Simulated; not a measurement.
# How the conductance of TaC/ZnO/TaC changes with thickness, part 6 of 7

How fast does the current through TaC/ZnO/TaC fall with each added layer? Both electrodes are TaC rock salt(111); the barrier is ZnO wurtzite(0001) (whole bilayers). In the first transport cell, after relaxation, the nearest pair of electrode and barrier is C–O at 1.50 Å, along the normal, at the lower face and C–Zn at 2.05 Å, along the normal, at the upper one. All share a net of side 3.29 Å, which strains the lower electrode by +3.9 % and the barrier by +0.0 %, against typed lattice constants near PBE's. The first steps treat the bulk electrodes alone.

PBE DFT, plane waves, PAW files (the session's first sound run).

So far, transmission at the Fermi level (a spin, zone mean): step 4 (the open system: T(E)) 0.0208; step 5 (conductance, atomic planes in the barrier 4, gap between the electrodes 6.94 Å) 0.0199; step 6 (conductance on a fine mesh, 38 atoms) 0.0187; step 8 (conductance, atomic planes in the barrier 16, gap between the electrodes 22.94 Å) 0.00183.

## 11. A repeat with changed settings, 38 atoms: scf.lower_state_search = "light"

This step: PBE DFT, plane waves, PAW files; ballistic transmission by layer matching between semi-infinite leads; changed: scf.lower_state_search = "light".

System of this step: TaC/ZnO/TaC. The cell holds 38 atoms: 16 C, 14 Ta, 4 O and 4 Zn. Cell: a = 3.290 Å, b = 3.290 Å, c = 61.035 Å, α = 90.0°, β = 90.0°, γ = 120.0°. Regions: left electrode, 15 atoms (8 C and 7 Ta); barrier, 8 atoms (4 O and 4 Zn); right electrode, 15 atoms (8 C and 7 Ta). Vacuum lies along c.

It is meant to test how the run responds. Where the input is shown as a difference, that is against the step before, not the twin.

File input.yaml:

```yaml
crystal:
  lattice:
    - [3.29, 0.0, 0.0]
    - [-1.645, 2.8492235785, 0.0]
    - [0.0, 0.0, 61.0348761878]
  atoms:
    - { symbol: C, position: [0.66666667, 0.33333333, 0.1146885263] }
    - { symbol: Ta, position: [0.0, 0.0, 0.1352823978] }
    - { symbol: C, position: [0.33333333, 0.66666667, 0.1558762694] }
    - { symbol: Ta, position: [0.66666667, 0.33333333, 0.176470141] }
    - { symbol: C, position: [0.0, 0.0, 0.1970640126] }
    - { symbol: Ta, position: [0.33333333, 0.66666667, 0.2176578842] }
    - { symbol: C, position: [0.66666667, 0.33333333, 0.2382517558] }
    - { symbol: Ta, position: [0.0, 0.0, 0.2588456274] }
    - { symbol: C, position: [0.33333333, 0.66666667, 0.279439499] }
    - { symbol: Ta, position: [0.66666667, 0.33333333, 0.3000333705] }
    - { symbol: C, position: [0.0, 0.0, 0.3206272421] }
    - { symbol: Ta, position: [0.33333333, 0.66666667, 0.3412211137] }
    - { symbol: C, position: [0.66666667, 0.33333333, 0.3618149853] }
    - { symbol: Ta, position: [0.0, 0.0, 0.3824088569] }
    - { symbol: C, position: [0.33333333, 0.66666667, 0.4015164861] }
    - { symbol: O, position: [0.33333333, 0.66666667, 0.4261726376] }
    - { symbol: Zn, position: [0.66666667, 0.33333333, 0.4374293969] }
    - { symbol: O, position: [0.66666667, 0.33333333, 0.4695317392] }
    - { symbol: Zn, position: [0.33333333, 0.66666667, 0.4811988049] }
    - { symbol: O, position: [0.33333333, 0.66666667, 0.5133228838] }
    - { symbol: Zn, position: [0.66666667, 0.33333333, 0.5247510284] }
    - { symbol: O, position: [0.66666667, 0.33333333, 0.5569248357] }
    - { symbol: Zn, position: [0.33333333, 0.66666667, 0.568989239] }
    - { symbol: C, position: [0.33333333, 0.66666667, 0.6026292998] }
    - { symbol: Ta, position: [0.66666667, 0.33333333, 0.6175911431] }
    - { symbol: C, position: [0.0, 0.0, 0.6381850147] }
    - { symbol: Ta, position: [0.33333333, 0.66666667, 0.6587788863] }
    - { symbol: C, position: [0.66666667, 0.33333333, 0.6793727579] }
    - { symbol: Ta, position: [0.0, 0.0, 0.6999666295] }
    - { symbol: C, position: [0.33333333, 0.66666667, 0.720560501] }
    - { symbol: Ta, position: [0.66666667, 0.33333333, 0.7411543726] }
    - { symbol: C, position: [0.0, 0.0, 0.7617482442] }
    - { symbol: Ta, position: [0.33333333, 0.66666667, 0.7823421158] }
    - { symbol: C, position: [0.66666667, 0.33333333, 0.8029359874] }
    - { symbol: Ta, position: [0.0, 0.0, 0.823529859] }
    - { symbol: C, position: [0.33333333, 0.66666667, 0.8441237306] }
    - { symbol: Ta, position: [0.66666667, 0.33333333, 0.8647176022] }
    - { symbol: C, position: [0.0, 0.0, 0.8853114737] }
kpoints:
  mp_grid: { grid: [12, 12, 1] }
scf:
  occupations: { method: fermi_dirac, width: 0.1 }
  max_iter: 150
  lower_state_search: light
hamiltonian:
  xc: pbe
output:
  transmission:
    kmesh: [12, 12]
    e_range: [-2.5, 2.5]
    de: 0.1
    leads: [[6, 8], [30, 32]]
  dos: { projected: true, e_range: [-6, 5], de: 0.05 }
  write_potential: true
  write_density: true
  volumetric_format: npy
```

Started as:

```console
$ dft run input.yaml --threads 4 --pin off --max-ram 12288MiB --backend cpu --events-out ev --progress --plain --runs-dir out
```

Numbers of over 12 decimals in the logs are rounded to 6 here.

Log:

```text
[...]
Crystal: 38 atoms, lattice volume = 572.138 Å³
Basis set: ecut = 420 eV, 11387 PW (Γ)
Bands: 197, of which v1, the nominal top of the filled ones, is band 159 counted from 1 (158 counted from 0)
Symmetry: 6 space group operations
[...]
k-points: 19 of 144 (time reversal used)
[...]
SCF iter   1: F=—  HF=-158618.095552 eV  |F-HF|=—  |Δ(HF+E_count)|=         —  Δρ=7.75e-3  dr2=3.47e1  ethr=1.77e-3  ⟨swp⟩=7.5  Hψ=17861  notcnv=0  defer=48
[...]
SCF iter   9: F=-158617.867389 eV  HF=-158617.867389 eV  |F-HF|=1.54e-8  |Δ(HF+E_count)|=   6.67e-8  Δρ=2.35e-6  dr2=6.24e-8  ethr=3.14e-11  ⟨swp⟩=17.7  Hψ=15745  notcnv=0
SCF 1 converged in 9 iterations: F = -158617.867389 eV  dr2 = 6.24e-8
[...]
transmission: 109 of 1083 steps passed
transmission: 219 of 1083 steps passed
[...]
transmission: 1083 of 1083 steps passed
[...]
SCF converged after 9 iterations
Free energy (F): -158617.867389 eV
[...]
Internal energy: -158617.497691 eV  (E = F + TS)
E sigma→0 (E₀):  -158617.682540 eV
Entropy (-TS):   -0.369697 eV (-9.729 meV/atom)
Fermi energy:    10.771772 eV
[...]
--- Band table (eV; the first three rows and the last of 19) ---
  k-point 0: bands = [... 155 lower, 10.2190, 10.3881, 10.3881, 10.5264, 10.7439, 10.7439, 10.7794, 10.7794, ... 34 higher]
  k-point 1: bands = [... 155 lower, 10.1668, 10.3108, 10.3680, 10.6060, 10.6688, 10.8547, 10.9205, 11.0278, ... 34 higher]
  k-point 2: bands = [... 155 lower, 9.9838, 10.2755, 10.3611, 10.3681, 10.4699, 10.8211, 10.9782, 11.0595, ... 34 higher]
  k-point 18: bands = [... 155 lower, 11.1808, 11.2414, 11.2455, 11.2471, 11.2488, 11.2570, 11.6166, 11.7912, ... 34 higher]
--- Transmission ---
  basis      : 85 plane waves across, 57 finite elements along
  points     : 19, standing for a mesh of 12 x 12
[...]
channels       : 1.416667e0 a spin
[...]
slowest decay  : 0.1674 /Å at (0.3333, 0.3333)
[...]
channels       : 1.416667e0 a spin
[...]
slowest decay  : 0.1722 /Å at (0.3333, 0.3333)
  junction   : crystal 0 to crystal 1, 15.70 to 45.14 Å
    transmission   : 2.075070e-2 a spin
[...]
```

It took 4 min on 4 threads of Arm Neoverse V1, shared host; peak memory 3.8 GiB; 16 min of CPU time.

Numbers from this step:

```yaml
free_energy: -158617.8674 eV
fermi_energy: 10.77 eV
transmission_at_the_fermi_level_a_spin_zone_mean: 0.02075
channels_of_the_lower_lead: 1.417
channels_of_the_upper_lead: 1.417
potential_step_in_the_lower_lead: 97.4 meV
potential_step_in_the_upper_lead: 27.5 meV
```

One spin. Table of transmission, zone mean by energy, zero at the Fermi level:

```
energy (eV)  transmission, zone mean
      -2.50                   0.0827
      -2.30                   0.0183
      -2.20                   0.0411
      -2.00                  0.00712
      -1.80                   0.0141
      -1.70                   0.0396
      -1.60                  0.00596
      -1.50                  0.00474
      -1.30                  0.00276
      -1.10                  0.00255
      -0.90                  0.00345
      -0.80                  0.00412
      -0.60                  0.00127
      -0.40                   9.6e-4
      -0.30                  0.00175
      -0.10                  0.00824
       0.00                   0.0208
       0.10                   0.0313
       0.30                   0.0217
       0.40                   0.0221
       0.60                   0.0262
       0.80                   0.0278
       0.90                   0.0296
       1.10                   0.0479
       1.30                   0.0488
       1.50                   0.0591
       1.60                   0.0745
       1.80                    0.119
       2.00                    0.105
       2.20                    0.107
       2.30                    0.126
       2.50                    0.155
```

One spin. Table of open channels, zone mean by energy, zero at the Fermi level:

```
energy (eV)  lower lead  upper lead
      -2.50        0.75        0.75
      -2.30       0.417       0.417
      -2.00       0.375       0.333
      -1.80       0.562       0.562
      -1.50       0.632       0.632
      -1.30       0.861       0.861
      -1.10        1.01        1.01
      -0.80        1.10        1.10
      -0.60        1.26        1.26
      -0.40        1.33        1.33
      -0.10        1.33        1.33
       0.00        1.42        1.42
       0.10        1.42        1.42
       0.40        1.54        1.54
       0.60        1.75        1.67
       0.80        1.76        1.76
       1.10        1.97        1.97
       1.30        1.85        1.76
       1.50        1.72        1.64
       1.80        2.26        2.26
       2.00        2.62        2.53
       2.30        2.47        2.58
       2.50        2.49        2.45
```

Transmission over k1 and k2. At 0.0000 eV from the Fermi level; zeros and values more than six decades under the largest are shown at that floor.

log10 of the mean of each cell; the least values stand at a floor. Values, 12 rows by 12 columns:
```
-5.0 -4.5 -4.2 -4.4 -4.4 -4.2 -4.5 -5.0 -6.1 -5.3 -5.3 -6.1
-4.6 -4.2 -3.9 -4.0 -4.4 -4.0 -3.9 -4.2 -4.6 -5.3 -6.1 -5.3
-5.0 -4.4 -4.0 -4.0 -3.8 -3.8 -4.0 -4.0 -4.4 -5.0 -5.3 -5.3
-4.6 -4.4 -4.4 -3.8 -2.8 -2.9 -2.8 -3.8 -4.4 -4.4 -4.6 -6.1
-5.0 -4.2 -4.0 -3.8 -2.9 -0.4 -0.4 -2.9 -3.8 -4.0 -4.2 -5.0
-5.3 -4.5 -3.9 -4.0 -2.8 -0.4 -0.1 -0.4 -2.8 -4.0 -3.9 -4.5
-5.0 -5.0 -4.2 -4.0 -3.8 -2.9 -0.4 -0.4 -2.9 -3.8 -4.0 -4.2
-4.6 -6.1 -4.6 -4.4 -4.4 -3.8 -2.8 -2.9 -2.8 -3.8 -4.4 -4.4
-5.0 -5.3 -5.3 -5.0 -4.4 -4.0 -4.0 -3.8 -3.8 -4.0 -4.0 -4.4
-4.6 -5.3 -6.1 -5.3 -4.6 -4.2 -3.9 -4.0 -4.4 -4.0 -3.9 -4.2
-5.0 -6.1 -5.3 -5.3 -6.1 -5.0 -4.5 -4.2 -4.4 -4.4 -4.2 -4.5
-5.3 -5.0 -4.6 -5.0 -4.6 -5.0 -5.3 -5.0 -4.6 -5.0 -4.6 -5.0
```
Columns: k1 (b1) from -0.5 to 0.417; rows upwards: k2 (b2) from -0.5 to 0.417.

Open channels of the lower lead over k1 and k2. At 0.0000 eV from the Fermi level.

Values, 12 rows by 12 columns:
```
1.00 1.00 1.00 2.00 2.00 1.00 1.00 1.00 1.00 1.00 1.00 1.00
1.00 1.00 1.00 2.00 2.00 2.00 1.00 1.00 1.00 1.00 0.00 1.00
2.00 2.00 2.00 2.00 1.00 1.00 2.00 2.00 2.00 2.00 1.00 1.00
1.00 2.00 2.00 1.00 2.00 1.00 2.00 1.00 2.00 2.00 1.00 1.00
1.00 1.00 2.00 1.00 1.00 3.00 3.00 1.00 1.00 2.00 1.00 1.00
1.00 1.00 1.00 2.00 2.00 3.00 3.00 3.00 2.00 2.00 1.00 1.00
1.00 1.00 1.00 2.00 1.00 1.00 3.00 3.00 1.00 1.00 2.00 1.00
1.00 1.00 1.00 2.00 2.00 1.00 2.00 1.00 2.00 1.00 2.00 2.00
2.00 1.00 1.00 2.00 2.00 2.00 2.00 1.00 1.00 2.00 2.00 2.00
1.00 1.00 0.00 1.00 1.00 1.00 1.00 2.00 2.00 2.00 1.00 1.00
1.00 1.00 1.00 1.00 1.00 1.00 1.00 1.00 2.00 2.00 1.00 1.00
1.00 1.00 1.00 2.00 1.00 1.00 1.00 1.00 1.00 2.00 1.00 1.00
```
Columns: k1 (b1) from -0.5 to 0.417; rows upwards: k2 (b2) from -0.5 to 0.417.

Projected DOS an atom over height of the atomic layer and energy from the Fermi level. Layers: C Ta C Ta C Ta C Ta C Ta C Ta C Ta C O Zn O Zn O Zn O Zn C Ta C Ta C Ta C Ta C Ta C Ta C Ta C; projections on atoms miss part of the total, and the computed bands can run out at the top of the range; a column is the mean of 3 neighbouring layers, the last of those left over.

Ten even steps from '0' (0.00 states/eV) to '9' (2.84 states/eV), each cell a mean:
```
1323100032222
1323100032322
1212100021311
1212100011211
1211100011111
1111100011111
1101000010111
2111000001102
2101200000103
2101300110004
1000000420002
1000000200001
0000102200001
2010013310002
0001023110000
1111122211111
3222221122232
2333221143341
1455222145540
1332133123330
0111127711110
0111129811110
```
Columns: height of the atomic layer (Å) from 8.26 to 53.4 (not evenly spaced); rows upwards: energy from the Fermi level (eV) from -6 to 2.9.

The energy agrees with the twin's within 2e-6 eV and the result to the printed digits, after as many cycles: the change makes no difference here.

[end of part 6 of 7]

[Logs are printed without paths, hosts, clocks, repeated set-up lines and the standing remarks that a program may print on its own settings, such as how far it seeks lower states.]

[Hosts, paths, dates, database ids (printed as entryN), source tags and the programs' standing remarks are cut or masked in the printed files.]
